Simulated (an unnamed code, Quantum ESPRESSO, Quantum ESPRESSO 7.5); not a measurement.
**1T-NiS2, layer by layer**

Wanted: polarisability and band edges of 1T-NiS2, layer by layer.

Method: plane-wave DFT, PBE, GBRV ultrasoft pseudopotentials (geometry by the unnamed code with PAW datasets; geometry under PBE and PBE-D3(BJ)), in Quantum ESPRESSO 7.5.

## Step 1: The structure

The cell holds 3 atoms: 2 S and 1 Ni. Its edges and angles: a = 3.350 Å, b = 3.350 Å, c = 19.037 Å, α = 90.0°, β = 90.0°, γ = 120.0°. It derives from NiS2. Vacuum lies along c.

This run has no spin polarisation, although Ni can carry a moment. A spin-polarised state was not tried and may lie lower.

## Step 2: Relaxation with the unnamed code, 1 layer

The geometry comes first, from a plane-wave PAW code, so that the later runs on this slab share one structure.

input.yaml

```yaml
crystal:
  lattice:
    - [3.35, 0.0, 0.0]
    - [-1.675, 2.9011851027, 0.0]
    - [0.0, 0.0, 19.0374127384]
  atoms:
    - { symbol: S, position: [0.6666666667, 0.3333333333, 0.4464892429] }
    - { symbol: Ni, position: [0.0, 0.0, 0.5] }
    - { symbol: S, position: [0.3333333333, 0.6666666667, 0.5535107571] }
kpoints:
  mp_grid: { grid: [12, 12, 1] }
hamiltonian:
  xc: pbe
scf:
  occupations: { method: fermi_dirac, width: 0.05 }
  convergence: { dr2_threshold: 1.0e-08 }
efield:
  axis: 3
  dipole_correction: true
  ramp_position: 0.97
  ramp_width: 0.04
relax:
  f_tol: 0.01
  cell: { fix: [c, alpha, beta] }
output:
  write_potential: true
  write_density: true
  volumetric_format: npy
```

Launch:

```bash
> dft run input.yaml --threads 4 --pin off --max-ram 8192MiB --backend cpu --events-out ev --progress --plain --runs-dir out
```

Numbers of over 12 decimals in the logs are rounded to 6 here.

What it wrote:

```text
Warning: relax.cell: scf.convergence.dr2_threshold = 1e-8 eV is looser than the 3e-10 eV advised for a relaxation that steers and ends on the stress (1e-10 eV for each atom of the cell: 3). What an SCF threshold leaves in a stress goes as its square root, and in the free energy as the threshold itself, and one threshold admits the most on a small cell: [figures from the program's tests cut] Set scf.convergence.dr2_threshold to 3e-10 eV or tighter. The threshold is an SCF's pass mark: one that does not reach it within its budget of iterations ends unconverged, or closes short of it on a stop that the run arms, and scf.convergence.dr2_threshold's page says what that costs each kind of run
Engine: dft, x86_64-unknown-linux-gnu
Pseudopotentials: kind: paw
Pseudopotential: S, paw, valence charge 6, recommended cutoff 420 eV (normal), S.paw
Pseudopotential: Ni, paw, valence charge 18, recommended cutoff 420 eV (normal), Ni.paw
Functional definition: PBE
  parameter kappa = 0.804
  parameter beta = 0.066725
  exchange = pbe_x(kappa = kappa, mu = beta*pi^2/3)
  correlation = pbe_c(beta = beta)
Crystal: 3 atoms, lattice volume = 185.024 Å³
Basis set: ecut = 420 eV, 3639 PW (Γ), exchange–correlation on 48×48×256 points (8 copies of the dense FFT grid, shifted against one another)
Bands: 19, of which v1, the nominal top of the filled ones, is band 15 counted from 1 (14 counted from 0)
Symmetry: 6 space group operations
k-points: 19 of 144 (time reversal used)
Non-local potential: S, projectors of the file, l = 0: 2, l = 1: 2, l = 2: 2
Non-local potential: Ni, projectors of the file, l = 0: 3, l = 1: 2, l = 2: 3, l = 3: 1
PAW form: soft (Blöchl's): semilocal exchange-correlation on the pseudo side does not see the compensation charge
PAW one-centre angular grid: S, 110 points (default); XC on 64 Gauss nodes
PAW one-centre angular grid: Ni, 590 points (default); XC on 64 Gauss nodes
Initial density: superposition of atomic densities (neutral atoms: chi_scale 0, normalization atom), corrected by the library's trained network
Initial wavefunctions: pseudopotential atomic-orbital guess
Functional: x = pbe(κ = 0.804, μ = 0.219515), c = pbe(β = 0.066725)
SCF iter   1: F=—  HF=-7644.262000 eV  |F-HF|=—  |Δ(HF+E_count)|=         —  Δρ=3.65e-3  dr2=1.80e-2  ethr=1.77e-3  p=0.000 e·Å  D=3.84e-5 V/Å  ΔV_dip=-0.00 eV  dr2_dipole=4.38e-7  V_vac-E_F(+/−)=5.51/5.51 eV  ⟨swp⟩=8.7  Hψ=2376  notcnv=0
efield: sawtooth ramp at fractional position 0.9700 (set: `efield.ramp_position`, or a place that a band, a saddle search or an elastic batch's reference lends), width 0.0400; the density the first Hamiltonian is built on has a dipole p = 0.000 e·Å; the dipole correction subtracts the counter field D = 3.84e-5 V/Å, which shifts the + side's vacuum level by -0.00 eV against the − side's; the planar-averaged density in the ramp window peaks in size at 1.5e-5 e/Å³
preconditioner: auto → none  [insulator: Δε(μ)=0.510 eV  Ē_g=9.020 eV  σ=0.050 eV  W_gap=0.99  n_scr=12 (ndim 8)  ℏωp=12.8 eV  f_vac=0.708  D(μ)=0.03/eV (n_scr^D=0)  ε∞_Penn≈3.0]
SCF iter   2: F=—  HF=-7644.278489 eV  |F-HF|=—  |Δ(HF+E_count)|=   1.65e-2  Δρ=1.14e-2  dr2=1.93e-1  ethr=6.01e-5  p=-0.000 e·Å  D=-4.24e-4 V/Å  ΔV_dip=0.01 eV  dr2_dipole=1.08e-5  V_vac-E_F(+/−)=5.48/5.47 eV  ⟨swp⟩=3.2  Hψ=1077  notcnv=0
SCF iter   3: F=—  HF=-7644.260747 eV  |F-HF|=—  |Δ(HF+E_count)|=   1.77e-2  Δρ=2.97e-3  dr2=1.20e-2  ethr=6.01e-5  p=0.000 e·Å  D=1.40e-4 V/Å  ΔV_dip=-0.00 eV  dr2_dipole=8.12e-7  V_vac-E_F(+/−)=5.37/5.37 eV  ⟨swp⟩=2.6  Hψ=713  notcnv=0
SCF iter   4: F=—  HF=-7644.259982 eV  |F-HF|=—  |Δ(HF+E_count)|=   7.66e-4  Δρ=3.06e-4  dr2=1.79e-4  ethr=3.99e-5  p=-0.000 e·Å  D=-5.56e-5 V/Å  ΔV_dip=0.00 eV  dr2_dipole=2.90e-7  V_vac-E_F(+/−)=5.31/5.31 eV  ⟨swp⟩=2.1  Hψ=544  notcnv=0
SCF iter   5: F=—  HF=-7644.260015 eV  |F-HF|=—  |Δ(HF+E_count)|=   3.39e-5  Δρ=9.54e-5  dr2=5.46e-5  ethr=5.98e-7  p=0.000 e·Å  D=4.28e-4 V/Å  ΔV_dip=-0.01 eV  dr2_dipole=9.15e-6  V_vac-E_F(+/−)=5.30/5.31 eV  ⟨swp⟩=2.0  Hψ=548  notcnv=0
SCF iter   6: F=—  HF=-7644.260014 eV  |F-HF|=—  |Δ(HF+E_count)|=   1.74e-6  Δρ=1.18e-4  dr2=1.75e-4  ethr=1.82e-7  p=-0.001 e·Å  D=-8.08e-4 V/Å  ΔV_dip=0.02 eV  dr2_dipole=3.55e-5  V_vac-E_F(+/−)=5.31/5.29 eV  ⟨swp⟩=2.1  Hψ=523  notcnv=0
SCF iter   7: F=—  HF=-7644.259990 eV  |F-HF|=—  |Δ(HF+E_count)|=   2.39e-5  Δρ=3.30e-5  dr2=1.12e-6  ethr=1.82e-7  p=0.000 e·Å  D=4.76e-5 V/Å  ΔV_dip=-0.00 eV  dr2_dipole=6.46e-8  V_vac-E_F(+/−)=5.30/5.30 eV  ⟨swp⟩=2.1  Hψ=473  notcnv=0
SCF iter   8: F=—  HF=-7644.259987 eV  |F-HF|=—  |Δ(HF+E_count)|=   2.40e-6  Δρ=5.99e-6  dr2=5.69e-8  ethr=3.73e-9  p=0.000 e·Å  D=1.91e-5 V/Å  ΔV_dip=-0.00 eV  dr2_dipole=4.65e-10  V_vac-E_F(+/−)=5.30/5.30 eV  ⟨swp⟩=2.0  Hψ=569  notcnv=0
SCF iter   9: F=-7644.259987 eV  HF=-7644.259987 eV  |F-HF|=5.32e-9  |Δ(HF+E_count)|=   3.39e-8  Δρ=2.68e-6  dr2=7.63e-9  ethr=3.33e-11  p=0.000 e·Å  D=1.02e-5 V/Å  ΔV_dip=-0.00 eV  dr2_dipole=3.51e-11  V_vac-E_F(+/−)=5.30/5.30 eV  ⟨swp⟩=10.1  Hψ=2713  notcnv=0
SCF 1 converged in 9 iterations: F = -7644.259987 eV  dr2 = 7.63e-9
  greatest PAW one-centre occupation: 1.000 electrons in one spin orbital (limit 2), on the Ni atom at site 1 (counted from 0), in its partial waves of l = 1
relax step   1: F+E_penalty+E_count = -7644.25998743 eV  Δ(F+E_penalty+E_count) = +0.000e0 eV  max|allowed force component| = 2.003e0 eV/Å  Δτ_max = 0.0000 Å  P = +3.133 GPa  Ω = 185.024 Å³  fix = [c, alpha, beta]  reactions: c +3.535 GPa  (9 SCF iters, accepted)
Crystal: 3 atoms, lattice volume = 181.915 Å³
Basis set: ecut = 420 eV, 3615 PW (Γ), exchange–correlation on 48×48×256 points (8 copies of the dense FFT grid, shifted against one another)
Initial density: handed on by an earlier stage of this run
Initial wavefunctions: those handed on with the density
iter 1 solved again at ethr=1.12e-4 eV; its pass at ethr=3.10e-3 eV (dr2=3.35e-2 eV) is discarded
SCF iter   1: F=—  HF=-7644.528732 eV  |F-HF|=—  |Δ(HF+E_count)|=         —  Δρ=7.36e-3  dr2=3.38e-2  ethr=1.12e-4  p=0.000 e·Å  D=1.03e-5 V/Å  ΔV_dip=-0.00 eV  dr2_dipole=1.05e-10  V_vac-E_F(+/−)=5.53/5.53 eV  ⟨swp⟩=1.9  Hψ=2579  notcnv=0
[...]
SCF iter   4: F=—  HF=-7644.549109 eV  |F-HF|=—  |Δ(HF+E_count)|=   2.42e-3  Δρ=2.00e-4  dr2=4.76e-5  ethr=6.75e-6  p=0.000 e·Å  D=1.63e-5 V/Å  ΔV_dip=-0.00 eV  dr2_dipole=6.16e-12  V_vac-E_F(+/−)=5.53/5.53 eV  ⟨swp⟩=2.0  Hψ=577  notcnv=0
SCF iter   5: F=—  HF=-7644.549093 eV  |F-HF|=—  |Δ(HF+E_count)|=   1.63e-5  Δρ=5.57e-5  dr2=2.68e-6  ethr=1.59e-7  p=0.000 e·Å  D=1.79e-5 V/Å  ΔV_dip=-0.00 eV  dr2_dipole=1.87e-10  V_vac-E_F(+/−)=5.53/5.53 eV  ⟨swp⟩=2.5  Hψ=573  notcnv=0
SCF iter   6: F=—  HF=-7644.549092 eV  |F-HF|=—  |Δ(HF+E_count)|=   6.88e-7  Δρ=8.14e-6  dr2=1.91e-7  ethr=8.95e-9  p=-0.000 e·Å  D=-1.23e-6 V/Å  ΔV_dip=0.00 eV  dr2_dipole=2.94e-8  V_vac-E_F(+/−)=5.53/5.53 eV  ⟨swp⟩=2.3  Hψ=579  notcnv=0
SCF iter   7: F=—  HF=-7644.549092 eV  |F-HF|=—  |Δ(HF+E_count)|=   3.69e-7  Δρ=1.78e-5  dr2=4.29e-6  ethr=6.36e-10  p=0.000 e·Å  D=1.15e-4 V/Å  ΔV_dip=-0.00 eV  dr2_dipole=9.19e-7  V_vac-E_F(+/−)=5.53/5.53 eV  ⟨swp⟩=2.4  Hψ=586  notcnv=0
SCF iter   8: F=—  HF=-7644.549092 eV  |F-HF|=—  |Δ(HF+E_count)|=   3.63e-7  Δρ=5.71e-6  dr2=7.09e-8  ethr=6.36e-10  p=0.000 e·Å  D=8.04e-6 V/Å  ΔV_dip=-0.00 eV  dr2_dipole=6.74e-9  V_vac-E_F(+/−)=5.53/5.53 eV  ⟨swp⟩=2.1  Hψ=536  notcnv=0
SCF iter   9: F=-7644.549092 eV  HF=-7644.549092 eV  |F-HF|=5.88e-10  |Δ(HF+E_count)|=   3.63e-9  Δρ=7.84e-7  dr2=7.99e-10  ethr=3.33e-11  p=0.000 e·Å  D=1.58e-5 V/Å  ΔV_dip=-0.00 eV  dr2_dipole=1.08e-11  V_vac-E_F(+/−)=5.53/5.53 eV  ⟨swp⟩=8.0  Hψ=2525  notcnv=0
SCF 3 converged in 9 iterations: F = -7644.549092 eV  dr2 = 7.99e-10
relax step   3: F+E_penalty+E_count = -7644.54909191 eV  Δ(F+E_penalty+E_count) = -2.648e-2 eV  max|allowed force component| = 7.704e-2 eV/Å  Δτ_max = 0.0309 Å  P = +0.251 GPa  Ω = 183.521 Å³  energy of the carried Pulay correction = +6.185e-5 eV  fix = [c, alpha, beta]  reactions: c +0.159 GPa  (9 SCF iters, accepted)
[...]
relax step   4: F+E_penalty+E_count = -7644.55028523 eV  Δ(F+E_penalty+E_count) = -1.193e-3 eV  max|allowed force component| = 3.947e-3 eV/Å  Δτ_max = 0.0016 Å  P = +0.022 GPa  Ω = 184.618 Å³  energy of the carried Pulay correction = +1.668e-5 eV  fix = [c, alpha, beta]  reactions: c +0.010 GPa  (8 SCF iters, accepted)
Initial wavefunctions: pseudopotential atomic-orbital guess (no wavefunctions were taken with the density)
iter 1 solved again at ethr=2.03e-6 eV; its pass at ethr=3.10e-3 eV (dr2=6.09e-4 eV) is discarded
SCF iter   1: F=—  HF=-7644.550281 eV  |F-HF|=—  |Δ(HF+E_count)|=         —  Δρ=3.21e-6  dr2=1.35e-8  ethr=2.03e-6  p=0.000 e·Å  D=1.63e-5 V/Å  ΔV_dip=-0.00 eV  dr2_dipole=2.38e-15  V_vac-E_F(+/−)=5.54/5.54 eV  ⟨swp⟩=3.5  Hψ=3337  notcnv=0
efield: sawtooth ramp at fractional position 0.9700 (set: `efield.ramp_position`, or a place that a band, a saddle search or an elastic batch's reference lends), width 0.0400; the density the first Hamiltonian is built on has a dipole p = 0.000 e·Å; the dipole correction subtracts the counter field D = 1.63e-5 V/Å, which shifts the + side's vacuum level by -0.00 eV against the − side's; the planar-averaged density in the ramp window peaks in size at 1.5e-5 e/Å³
eigensolver tolerance schedule: the retry pair's looser diagonalisation over-reported the residual by 45004.35 of it (diagonalisation noise at an unbounded share of the residual, at the tolerance the schedule requests for it); recorded, not acted on — ethr = c·dr2/N_el stays at c = 1.0e-1
preconditioner: auto → none  [insulator: Δε(μ)=0.619 eV  Ē_g=8.575 eV  σ=0.050 eV  W_gap=0.99  n_scr=12 (ndim 8)  ℏωp=12.8 eV  f_vac=0.694  D(μ)=0.01/eV (n_scr^D=0)  ε∞_Penn≈3.2]
SCF iter   2: F=—  HF=-7644.550270 eV  |F-HF|=—  |Δ(HF+E_count)|=   1.19e-5  Δρ=1.12e-5  dr2=1.98e-7  ethr=4.51e-11  p=0.000 e·Å  D=1.63e-5 V/Å  ΔV_dip=-0.00 eV  dr2_dipole=1.36e-12  V_vac-E_F(+/−)=5.54/5.54 eV  ⟨swp⟩=4.7  Hψ=1165  notcnv=0
SCF iter   3: F=-7644.550270 eV  HF=-7644.550270 eV  |F-HF|=6.50e-9  |Δ(HF+E_count)|=   1.76e-8  Δρ=2.51e-6  dr2=8.50e-9  ethr=3.33e-11  p=0.000 e·Å  D=1.61e-5 V/Å  ΔV_dip=-0.00 eV  dr2_dipole=6.96e-13  V_vac-E_F(+/−)=5.54/5.54 eV  ⟨swp⟩=10.6  Hψ=2974  notcnv=0
SCF 5 converged in 3 iterations: F = -7644.550270 eV  dr2 = 8.50e-9
relax step   5: F+E_penalty+E_count = -7644.55026951 eV  Δ(F+E_penalty+E_count) = +1.572e-5 eV  max|allowed force component| = 3.962e-3 eV/Å  Δτ_max = 0.0000 Å  P = +0.021 GPa  Ω = 184.618 Å³  fix = [c, alpha, beta]  reactions: c +0.008 GPa  stress off target by 2.76e-2 GPa on what of the cell is left free  SCF on the basis re-selected at this cell (its energy is not comparable with the rows above)  (3 SCF iters)
basis re-selected at this cell: Δ(F+E_penalty+E_count) = +1.572e-5 eV, ΔP = -0.001 GPa vs the last step (what re-selecting the basis moved, of the pressure what is left beyond the Pulay correction that the steps carried, after the strain that the cell walked since its last selection, with what the two solves' SCF thresholds leave and, on support functions, any second-order correction that the steps lacked; it is no m [...]
SCF converged after 3 iterations
Free energy (F): -7644.550270 eV
Harris-Foulkes:  -7644.550270 eV  (|F-HF|=6.50e-9)
Internal energy: -7644.550121 eV  (E = F + TS)
E sigma→0 (E₀):  -7644.550195 eV
Entropy (-TS):   -0.000149 eV (-0.050 meV/atom)
Fermi energy:    -1.653439 eV
Dipole field:    D = 0.000017 V/Å  (p = 0.000018 e·Å, saw-weighted, corrected)
Work function:   Φ+ = 5.5423 eV   Φ− = 5.5426 eV
Levels:          The Fermi level and band energies are counted from a zero that moves with the ramp; work functions are not
--- Per-component energies (eV) ---
  E_band       = -755.515074
  E_kinetic    = 493.331951
  E_local      = -23583.969016  (includes V_loc(G=0)·N_el)
  E_nonlocal   = 687.480603
  E_hartree    = 11228.856692
  E_xc         = -278.436902
  E_vxc        = -283.466101  (∫ρ·V_xc dr)
  E_paw        = -2825.626347  (= ΣΔE_a)
  E_vpaw       = -526.614945  (= ΣTr[D̂ρ^β])
  E_aug_tail   = 0.000490  (compensation charges beyond the density's cutoff)
  E_efield     = 0.000000  (sawtooth field / dipole correction)
  E_vefield    = -0.000099  (∫n·V_field dr)
  E_ewald      = 6633.812409
  E_smearing   = -0.000149  (= −TS)
  E_closure    = 0.000000  (closes the sum)
  Σ components = -7644.550270   (vs F -7644.550270, Δ=0.00e0)
--- Forces (eV/Å), atoms counted from 1 ---
  atom   1  S      0.00000000    -0.00000000    -0.00396214
  atom   2  Ni    -0.00000000     0.00000000     0.00000049
  atom   3  S      0.00000000     0.00000000     0.00396120
  max |Σ_I F_I| component: 4.49e-7 eV/Å
--- Stress (GPa, compression-positive) ---
        0.027638       0.000000      -0.000000
        0.000000       0.027638      -0.000000
       -0.000000      -0.000000       0.008276
  P = ⅓ Tr σ = 0.0212 GPa (0.212 kbar)
--- Band table (eV; the first three rows and the last of 19) ---
  k-point 0: bands = [... 11 lower, -3.2307, -2.6570, -1.9278, -1.9278, -0.0578, -0.0578, 3.2829, 3.4781]
  k-point 1: bands = [... 11 lower, -3.3351, -2.5290, -2.2055, -2.0108, -0.4125, -0.1110, 3.4221, 3.6110]
  k-point 2: bands = [... 11 lower, -3.6375, -2.6786, -2.2741, -2.2395, -1.1092, -0.2002, 3.7874, 3.9298]
  k-point 18: bands = [... 11 lower, -4.8182, -4.1243, -3.3266, -3.3266, -1.0446, -1.0446, 5.0896, 6.7790]
--- Relaxed structure (4 steps of the walk, 4 accepted, 1 SCFs on fresh bases) ---
  F+E_penalty+E_count = -7644.55026951 eV   max|allowed force component| = 3.962e-3 eV/Å   (the final SCF, on the basis selected at the relaxed cell)
  cell:  # Å, volume = 184.6177 Å³
    - [3.346319, 0.0, 0]
    - [-1.673159, 2.897997, 0]
    - [0, 0, 19.0374127384]
  atoms:
    - { symbol: S, position: [0.666667, 0.333333, 0.438514] }
    - { symbol: Ni, position: [0, 0, 0.500000] }
    - { symbol: S, position: [0.333333, 0.666667, 0.561486] }
```

Run time: 8.7 s. Hardware: 4 threads of AMD EPYC 7R13 (Zen 3), shared host; peak memory 0.49 GiB; 31 s of CPU time.

Step by step:

| step | energy less that of the first step (eV) | largest force component (eV/Å) | pressure (GPa) | volume (Å³) |
| --- | --- | --- | --- | --- |
| 1 | 0.0000 | 2.0033 | 3.13 | 185.02 |
| 2 | -0.2626 | 0.5479 | 1.18 | 181.91 |
| 3 | -0.2891 | 0.0770 | 0.25 | 183.52 |
| 4 | -0.2903 | 0.0039 | 0.02 | 184.62 |
| 5* | -0.2903 | 0.0040 | 0.02 | 184.62 |

Relaxation steps marked * repeat the geometry before them on a plane-wave basis chosen anew for their cell, so energy and pressure can jump there.

| cell as run | before | after | change |
| --- | --- | --- | --- |
| a (Å) | 3.350 | 3.346 | -0.1 % |
| b (Å) | 3.350 | 3.346 | -0.1 % |

The atoms that moved most (Å, along periodic axes as changes of fractional coordinates times the final cell, across vacuum about the mean position):

| atom | dx | dy | dz | length |
| --- | --- | --- | --- | --- |
| S3 | 0.000 | 0.000 | 0.152 | 0.152 |
| S1 | 0.000 | 0.000 | -0.152 | 0.152 |

The relaxed structure:

```cif
data_structure
_symmetry_space_group_name_H-M 'P 1'
_symmetry_Int_Tables_number 1
_cell_length_a 3.3463
_cell_length_b 3.3463
_cell_length_c 19.0374
_cell_angle_alpha 90.000
_cell_angle_beta 90.000
_cell_angle_gamma 120.000
_cell_volume 184.62
loop_
_atom_site_label
_atom_site_type_symbol
_atom_site_fract_x
_atom_site_fract_y
_atom_site_fract_z
_atom_site_occupancy
S1 S 0.66667 0.33333 0.43851 1
Ni2 Ni 0.00000 0.00000 0.50000 1
S3 S 0.33333 0.66667 0.56149 1
```

Read from the output:

* free energy: -7644.5503 eV
* energy at zero smearing: -7644.5502 eV
* Fermi energy: -1.653 eV
* gap by band count: 0.6190 eV
* symmetry operations: 6
* dipole along the normal: 1.76e-5 e·Å
* vacuum level at the upper face over a Fermi level inside the gap: 5.542 eV
* vacuum level at the lower face over a Fermi level inside the gap: 5.543 eV

(Part 1 of 8 ends here.)

[Logs are printed without paths, hosts, clocks, repeated set-up lines and the standing remarks that a program may print on its own settings, such as how far it seeks lower states.]

[Hosts, paths, dates, database ids (printed as entryN), source tags and the programs' standing remarks are cut or masked in the printed files.]

[Maps of the electrostatic potential energy from the unnamed code leave out the sawtooth potential of an applied field or a dipole correction, so their vacuum need not be flat; planar profiles and work functions include it.]
